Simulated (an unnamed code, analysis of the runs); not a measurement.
# linear Ba chain: one bond drawn out, part 2 of 2

How fast does the current decay across a gap in a linear Ba chain?

unnamed code; DFT PBE, plane waves, PAW; relaxation of a chain's period (the session's first sound run).

So far, conductance of the junction (G₀): step 4 (the open system, stretch of the bond -0.2 Å) 1.94; step 5 (stretch of the bond 0.3 Å) 1.88.

## (6) Landauer integrals

This step: Landauer integrals over the computed T(E), interpolated linearly between its energies (analysis of the runs above).

Conductance and thermopower are moments of T(E) over the thermal window; sliding the window along E stands for a gate that leaves T(E) rigid.

Numbers from this step:

| Item | Value |
| --- | --- |
| conductance at 300 K, interpolated from T(E) | 1.875 G₀ |
| thermopower at 300 K | -0.05718 μV/K |
| Lorenz number over L0 | 0.9881 |
| spin polarisation of the transmission | 46.95 % |

T(E) held rigid; rough near sharp steps of T(E). The conductance at 300 K by shift of the leads' level:

shift of the leads' level (eV), conductance at 300 K (G₀) and a bar:
```
    -1.65       0.44 #
    -1.55       0.49 #
    -1.40       0.50 #
    -1.30       0.53 #
    -1.20       0.83 ####
    -1.10       0.97 #####
    -0.95       0.97 #####
    -0.85       0.97 #####
    -0.75       0.97 #####
    -0.65       0.98 #####
    -0.50       0.99 #####
    -0.40       0.99 #####
    -0.30       1.11 ######
    -0.15       1.77 ###########
    -0.05       1.87 ###########
     0.05       1.87 ###########
     0.15       1.84 ###########
     0.30       2.49 ################
     0.40       3.59 ########################
     0.50       3.76 #########################
     0.65       4.37 ##############################
     0.75       3.94 ###########################
     0.85       4.25 #############################
     0.95       3.78 ##########################
     1.10       2.62 #################
     1.20       2.58 #################
     1.30       2.43 ################
     1.40       2.17 ##############
     1.55       0.85 ####
     1.65       0.34
```

T(E) held rigid; rough near sharp steps of T(E). Table of thermopower at 300 K by shift of the leads' level:

```csv
shift of the leads' level (eV),thermopower at 300 K (μV/K)
-1.65,-24.1
-1.55,-2.47
-1.45,-0.738
-1.40,-1.25
-1.30,-17.6
-1.20,-27.4
-1.10,-2.46
-1.05,-0.270
-0.95,0.316
-0.85,-0.0441
-0.75,-0.424
-0.65,-0.539
-0.60,-0.507
-0.50,-0.415
-0.40,-1.89
-0.30,-22.9
-0.20,-17.8
-0.15,-8.48
-0.05,-1.55
0.05,0.813
0.15,-0.963
0.20,-8.24
0.30,-31.3
0.40,-11.4
0.50,-3.14
0.60,-9.44
0.65,2.07
0.75,0.665
0.85,-2.29
0.95,18.2
1.05,16.1
1.10,5.73
1.20,2.99
1.30,5.12
1.40,17.0
1.45,34.2
1.55,66.5
1.65,61.9
```

The two levels move by half the bias each and T(E) is held rigid. The current from the zero-bias T(E) by bias:

| bias (V) | current from the zero-bias T(E) (μA) |
| --- | --- |
| 0.000 | 0 |
| 0.100 | 14.5 |
| 0.200 | 28.9 |
| 0.300 | 43.0 |
| 0.400 | 56.8 |
| 0.500 | 70.2 |
| 0.600 | 83.7 |
| 0.700 | 98.6 |
| 0.800 | 116 |
| 0.900 | 134 |
| 1.000 | 152 |
| 1.100 | 171 |
| 1.200 | 190 |
| 1.300 | 211 |
| 1.400 | 231 |
| 1.500 | 250 |
| 1.600 | 269 |
| 1.700 | 289 |
| 1.800 | 309 |
| 1.900 | 329 |
| 2.000 | 346 |

By hand, Mott's formula: S = −(π²k²T/3e) d ln T/dE, and π²k²T/3e = 7.33 μV/K × eV at 300 K. The computed T is 3.73 at -0.075 eV and 3.73 at +0.065 eV (both spins added), so d ln T/dE ≈ -0.00157 per eV and S ≈ 0.0115 μV/K, against -0.0572 from the integrals.

The thermopower is -0.0572 μV/K. The Lorenz ratio is 0.99, where the Wiedemann-Franz law gives 1. Moving the level by up to 0.1 eV either way gives -3.9 to 0.88 μV/K.

## (7) The open system, stretch of the bond 0.7 Å

This step: DFT PBE, plane waves, PAW; transmission of a junction in a chain (unnamed code).

The bond is now opened by 0.7 Å, the other bonds kept.

The cell differs from the one that the last finished run ended in (c 49.656 → 50.056 Å).

input.yaml reads:

```yaml
crystal:
  lattice:
    - [12.0, 0.0, 0.0]
    - [0.0, 12.0, 0.0]
    - [0.0, 0.0, 50.0559640751]
  atoms:
    - { symbol: Ba, position: [0.5, 0.5, 0.0], spin: 0.35 }
    - { symbol: Ba, position: [0.5, 0.5, 0.082167971], spin: 0.35 }
    - { symbol: Ba, position: [0.5, 0.5, 0.164335942], spin: 0.35 }
    - { symbol: Ba, position: [0.5, 0.5, 0.246503913], spin: 0.35 }
    - { symbol: Ba, position: [0.5, 0.5, 0.328671884], spin: 0.35 }
    - { symbol: Ba, position: [0.5, 0.5, 0.410839855], spin: 0.35 }
    - { symbol: Ba, position: [0.5, 0.5, 0.506992174], spin: 0.35 }
    - { symbol: Ba, position: [0.5, 0.5, 0.589160145], spin: 0.35 }
    - { symbol: Ba, position: [0.5, 0.5, 0.671328116], spin: 0.35 }
    - { symbol: Ba, position: [0.5, 0.5, 0.753496087], spin: 0.35 }
    - { symbol: Ba, position: [0.5, 0.5, 0.835664058], spin: 0.35 }
    - { symbol: Ba, position: [0.5, 0.5, 0.917832029], spin: 0.35 }
magnetization:
  spin_polarized: true
kpoints:
  mp_grid: { grid: [1, 1, 3] }
scf:
  occupations: { method: fermi_dirac, width: 0.05 }
hamiltonian:
  xc: pbe
output:
  transmission:
    e_range: [-2, 2]
    de: 0.035
    kmesh: [1, 1]
    reduced_basis: true
    leads: [[11, 0]]
  dos: { projected: true, e_range: [-4, 3] }
  write_potential: true
  write_density: true
  volumetric_format: npy
```

Started as:

```sh
dft run input.yaml --threads 8 --pin off --max-ram 16384MiB --backend cpu --events-out ev --progress --plain --runs-dir out
```

Run time: 15 min. Hardware: 8 threads of Arm Neoverse V2, shared host; peak memory 11 GiB.

The conductance is 1.47 G₀, with 3 spin-up and 1 spin-down channels open in the lead. The conductance is 0.78 times that of the last run that gave one. The lead's Hamiltonian steps by 8.9 meV, which the program lets pass, though it counts in the error estimate.

## (8) Transmission, stretch of the bond 1.2 Å

The bond is now opened by 1.2 Å, the other bonds kept.

The cell differs from the one that the last finished run ended in (c 50.056 → 50.556 Å).

input.yaml, the sections that differ from step 7:

```yaml
crystal:
  lattice:
    - [12.0, 0.0, 0.0]
    - [0.0, 12.0, 0.0]
    - [0.0, 0.0, 50.5559640751]
  atoms:
    - { symbol: Ba, position: [0.5, 0.5, 0.0], spin: 0.35 }
    - { symbol: Ba, position: [0.5, 0.5, 0.081355327], spin: 0.35 }
    - { symbol: Ba, position: [0.5, 0.5, 0.162710655], spin: 0.35 }
    - { symbol: Ba, position: [0.5, 0.5, 0.244065982], spin: 0.35 }
    - { symbol: Ba, position: [0.5, 0.5, 0.325421309], spin: 0.35 }
    - { symbol: Ba, position: [0.5, 0.5, 0.406776637], spin: 0.35 }
    - { symbol: Ba, position: [0.5, 0.5, 0.511868036], spin: 0.35 }
    - { symbol: Ba, position: [0.5, 0.5, 0.593223363], spin: 0.35 }
    - { symbol: Ba, position: [0.5, 0.5, 0.674578691], spin: 0.35 }
    - { symbol: Ba, position: [0.5, 0.5, 0.755934018], spin: 0.35 }
    - { symbol: Ba, position: [0.5, 0.5, 0.837289345], spin: 0.35 }
    - { symbol: Ba, position: [0.5, 0.5, 0.918644673], spin: 0.35 }
# magnetization, kpoints, scf, hamiltonian, output: as in step 7
```

It took 15 min on 8 threads; peak memory 12 GiB.

The transmission by energy, zero at the Fermi level:

| energy (eV) | spin up | spin down |
| --- | --- | --- |
| -2.000 | 0 | 0 |
| -1.895 | 0 | 0 |
| -1.790 | 0 | 0 |
| -1.685 | 0.0943 | 0 |
| -1.615 | 0.239 | 0 |
| -1.510 | 0.422 | 0 |
| -1.405 | 0.564 | 0 |
| -1.300 | 0.658 | 0 |
| -1.195 | 0.700 | 0.702 |
| -1.090 | 0.705 | 0.991 |
| -0.985 | 0.692 | 0.985 |
| -0.915 | 0.685 | 0.968 |
| -0.810 | 0.686 | 0.982 |
| -0.705 | 0.705 | 1.000 |
| -0.600 | 0.737 | 0.988 |
| -0.495 | 0.771 | 0.966 |
| -0.390 | 0.797 | 0.945 |
| -0.285 | 0.809 | 0.917 |
| -0.215 | 0.916 | 0.892 |
| -0.110 | 1.10 | 0.852 |
| -0.005 | 1.23 | 0.821 |
| 0.100 | 1.19 | 0.808 |
| 0.205 | 1.12 | 0.804 |
| 0.310 | 1.55 | 0.785 |
| 0.415 | 1.66 | 2.90 |
| 0.485 | 1.62 | 3.25 |
| 0.590 | 1.49 | 2.73 |
| 0.660 | 3.29 | 2.23 |
| 0.695 | 2.89 | 2.11 |
| 0.800 | 1.59 | 2.30 |
| 0.870 | 1.35 | 3.76 |
| 0.905 | 1.29 | 3.27 |
| 1.010 | 0.966 | 3.02 |
| 1.115 | 0.134 | 1.00 |
| 1.185 | 0.680 | 1.02 |
| 1.255 | 0.719 | 1.04 |
| 1.290 | 0.706 | 1.05 |
| 1.395 | 0.562 | 0.915 |
| 1.500 | 0.128 | 0.397 |
| 1.605 | 0 | 0.0136 |
| 1.710 | 0 | 0.0809 |
| 1.815 | 0 | 0.115 |
| 1.885 | 0 | 0 |

The conductance is 1.02 G₀, with 3 spin-up and 1 spin-down channels open in the lead. The conductance is 0.69 times that of the last run that gave one. The lead's Hamiltonian steps by 12.0 meV, which the program lets pass, though it counts in the error estimate.

## (9) Transmission, stretch of the bond 1.8 Å

The bond is now opened by 1.8 Å, the other bonds kept.

The cell differs from the one that the last finished run ended in (c 50.556 → 51.156 Å).

input.yaml reads:

```yaml
crystal:
  lattice:
    - [12.0, 0.0, 0.0]
    - [0.0, 12.0, 0.0]
    - [0.0, 0.0, 51.1559640751]
  atoms:
    - { symbol: Ba, position: [0.5, 0.5, 0.0], spin: 0.35 }
    - { symbol: Ba, position: [0.5, 0.5, 0.080401124], spin: 0.35 }
    - { symbol: Ba, position: [0.5, 0.5, 0.160802248], spin: 0.35 }
    - { symbol: Ba, position: [0.5, 0.5, 0.241203372], spin: 0.35 }
    - { symbol: Ba, position: [0.5, 0.5, 0.321604496], spin: 0.35 }
    - { symbol: Ba, position: [0.5, 0.5, 0.40200562], spin: 0.35 }
    - { symbol: Ba, position: [0.5, 0.5, 0.517593257], spin: 0.35 }
    - { symbol: Ba, position: [0.5, 0.5, 0.59799438], spin: 0.35 }
    - { symbol: Ba, position: [0.5, 0.5, 0.678395504], spin: 0.35 }
    - { symbol: Ba, position: [0.5, 0.5, 0.758796628], spin: 0.35 }
    - { symbol: Ba, position: [0.5, 0.5, 0.839197752], spin: 0.35 }
    - { symbol: Ba, position: [0.5, 0.5, 0.919598876], spin: 0.35 }
magnetization:
  spin_polarized: true
kpoints:
  mp_grid: { grid: [1, 1, 3] }
scf:
  occupations: { method: fermi_dirac, width: 0.05 }
hamiltonian:
  xc: pbe
output:
  transmission:
    e_range: [-2, 2]
    de: 0.035
    kmesh: [1, 1]
    reduced_basis: true
    leads: [[11, 0]]
  dos: { projected: true, e_range: [-4, 3] }
  write_potential: true
  write_density: true
  volumetric_format: npy
  elf: true
```

Wall time 13 min (8 threads); peak memory 12 GiB.

The run was cut off at the time limit after its SCF cycle had converged; no result of it is taken.

## (10) Transmission, stretch of the bond 2.5 Å

The bond is now opened by 2.5 Å, the other bonds kept.

The cell differs from the one that the last finished run ended in (c 50.556 → 51.856 Å).

input.yaml reads:

```yaml
crystal:
  lattice:
    - [12.0, 0.0, 0.0]
    - [0.0, 12.0, 0.0]
    - [0.0, 0.0, 51.8559640751]
  atoms:
    - { symbol: Ba, position: [0.5, 0.5, 0.0], spin: 0.35 }
    - { symbol: Ba, position: [0.5, 0.5, 0.079315795], spin: 0.35 }
    - { symbol: Ba, position: [0.5, 0.5, 0.15863159], spin: 0.35 }
    - { symbol: Ba, position: [0.5, 0.5, 0.237947384], spin: 0.35 }
    - { symbol: Ba, position: [0.5, 0.5, 0.317263179], spin: 0.35 }
    - { symbol: Ba, position: [0.5, 0.5, 0.396578974], spin: 0.35 }
    - { symbol: Ba, position: [0.5, 0.5, 0.524105231], spin: 0.35 }
    - { symbol: Ba, position: [0.5, 0.5, 0.603421026], spin: 0.35 }
    - { symbol: Ba, position: [0.5, 0.5, 0.682736821], spin: 0.35 }
    - { symbol: Ba, position: [0.5, 0.5, 0.762052616], spin: 0.35 }
    - { symbol: Ba, position: [0.5, 0.5, 0.84136841], spin: 0.35 }
    - { symbol: Ba, position: [0.5, 0.5, 0.920684205], spin: 0.35 }
magnetization:
  spin_polarized: true
kpoints:
  mp_grid: { grid: [1, 1, 3] }
scf:
  occupations: { method: fermi_dirac, width: 0.05 }
hamiltonian:
  xc: pbe
output:
  transmission:
    e_range: [-2, 2]
    de: 0.035
    kmesh: [1, 1]
    reduced_basis: true
    leads: [[11, 0]]
  dos: { projected: true, e_range: [-4, 3] }
  write_potential: true
  write_density: true
  volumetric_format: npy
```

Elapsed: 8.5 min, on 8 threads; peak memory 12 GiB.

The run was cut off at the time limit after its SCF cycle had converged; no result of it is taken.

## (11) The open system, stretch of the bond 3.3 Å

The bond is now opened by 3.3 Å, the other bonds kept.

The cell differs from the one that the last finished run ended in (c 50.556 → 52.656 Å).

input.yaml, the sections that differ from step 10:

```yaml
crystal:
  lattice:
    - [12.0, 0.0, 0.0]
    - [0.0, 12.0, 0.0]
    - [0.0, 0.0, 52.6559640751]
  atoms:
    - { symbol: Ba, position: [0.5, 0.5, 0.0], spin: 0.35 }
    - { symbol: Ba, position: [0.5, 0.5, 0.078110753], spin: 0.35 }
    - { symbol: Ba, position: [0.5, 0.5, 0.156221506], spin: 0.35 }
    - { symbol: Ba, position: [0.5, 0.5, 0.234332259], spin: 0.35 }
    - { symbol: Ba, position: [0.5, 0.5, 0.312443012], spin: 0.35 }
    - { symbol: Ba, position: [0.5, 0.5, 0.390553765], spin: 0.35 }
    - { symbol: Ba, position: [0.5, 0.5, 0.531335482], spin: 0.35 }
    - { symbol: Ba, position: [0.5, 0.5, 0.609446235], spin: 0.35 }
    - { symbol: Ba, position: [0.5, 0.5, 0.687556988], spin: 0.35 }
    - { symbol: Ba, position: [0.5, 0.5, 0.765667741], spin: 0.35 }
    - { symbol: Ba, position: [0.5, 0.5, 0.843778494], spin: 0.35 }
    - { symbol: Ba, position: [0.5, 0.5, 0.921889247], spin: 0.35 }
# magnetization, kpoints, scf, hamiltonian, output: as in step 10
```

Run time: 4.5 min. Hardware: 8 threads; peak memory 12 GiB.

The run was cut off at the time limit after its SCF cycle had converged; no result of it is taken.

## (12) Transmission between the leads, stretch of the bond 4.2 Å

The bond is now opened by 4.2 Å, the other bonds kept.

The cell differs from the one that the last finished run ended in (c 50.556 → 53.556 Å).

input.yaml, the sections that differ from step 11:

```yaml
crystal:
  lattice:
    - [12.0, 0.0, 0.0]
    - [0.0, 12.0, 0.0]
    - [0.0, 0.0, 53.5559640751]
  atoms:
    - { symbol: Ba, position: [0.5, 0.5, 0.0], spin: 0.35 }
    - { symbol: Ba, position: [0.5, 0.5, 0.076798113], spin: 0.35 }
    - { symbol: Ba, position: [0.5, 0.5, 0.153596227], spin: 0.35 }
    - { symbol: Ba, position: [0.5, 0.5, 0.23039434], spin: 0.35 }
    - { symbol: Ba, position: [0.5, 0.5, 0.307192454], spin: 0.35 }
    - { symbol: Ba, position: [0.5, 0.5, 0.383990567], spin: 0.35 }
    - { symbol: Ba, position: [0.5, 0.5, 0.539211319], spin: 0.35 }
    - { symbol: Ba, position: [0.5, 0.5, 0.616009433], spin: 0.35 }
    - { symbol: Ba, position: [0.5, 0.5, 0.692807546], spin: 0.35 }
    - { symbol: Ba, position: [0.5, 0.5, 0.76960566], spin: 0.35 }
    - { symbol: Ba, position: [0.5, 0.5, 0.846403773], spin: 0.35 }
    - { symbol: Ba, position: [0.5, 0.5, 0.923201887], spin: 0.35 }
# magnetization, kpoints, scf, hamiltonian, output: as in step 11
```

Run time: 59 s. Hardware: 8 threads; peak memory 12 GiB.

Residual by cycle:

cycle, log10 residual and a bar from the least value:
```
        1        1.3 #########################
        3        2.6 ##############################
        5        0.8 #######################
        8        0.5 ######################
       10        0.3 #####################
       12       -1.3 ###############
       14       -1.1 ################
       16       -2.4 ###########
       18       -2.0 ############
       21       -3.8 #####
       23       -4.8 #
       25       -5.2
```

The run was cut off at its time limit.

After 25 cycles the residual stands at 6.0e-6.

The program's message: “Error: SIGTERM received: cancelled by the caller after 25 completed SCF iterations”

## (13) Outcome

```yaml
conductance_bond_stretched_by_minus_0p2_a: 1.94 G₀
conductance_bond_stretched_by_0p3_a: 1.88 G₀
conductance_bond_stretched_by_0p7_a: 1.47 G₀
conductance_bond_stretched_by_1p2_a: 1.02 G₀
```

**Reading.** The conductance falls from 1.94 G₀ to 1.02 G₀ as the bond goes from -0.2 to 1.2 Å of stretch. The other bonds were kept at the relaxed length, so the jump to contact of a real chain is absent. Transport is coherent and elastic here: the atoms are frozen, so scattering by vibrations plays no part. Spin-orbit coupling is left out, which matters for the bands of heavy atoms. No search over magnetic orders was made; another may lie lower. For the perfect chain only parallel moments were started; its antiparallel and spiral orders were not tested. The lead's cell of one atom keeps the chain straight and evenly spaced; a zigzag or dimerised form may lie lower.

[Logs are printed without paths, hosts, clocks, repeated set-up lines and the standing remarks that a program may print on its own settings, such as how far it seeks lower states.]

[Hosts, paths, dates, database ids (printed as entryN), source tags and the programs' standing remarks are cut or masked in the printed files.]
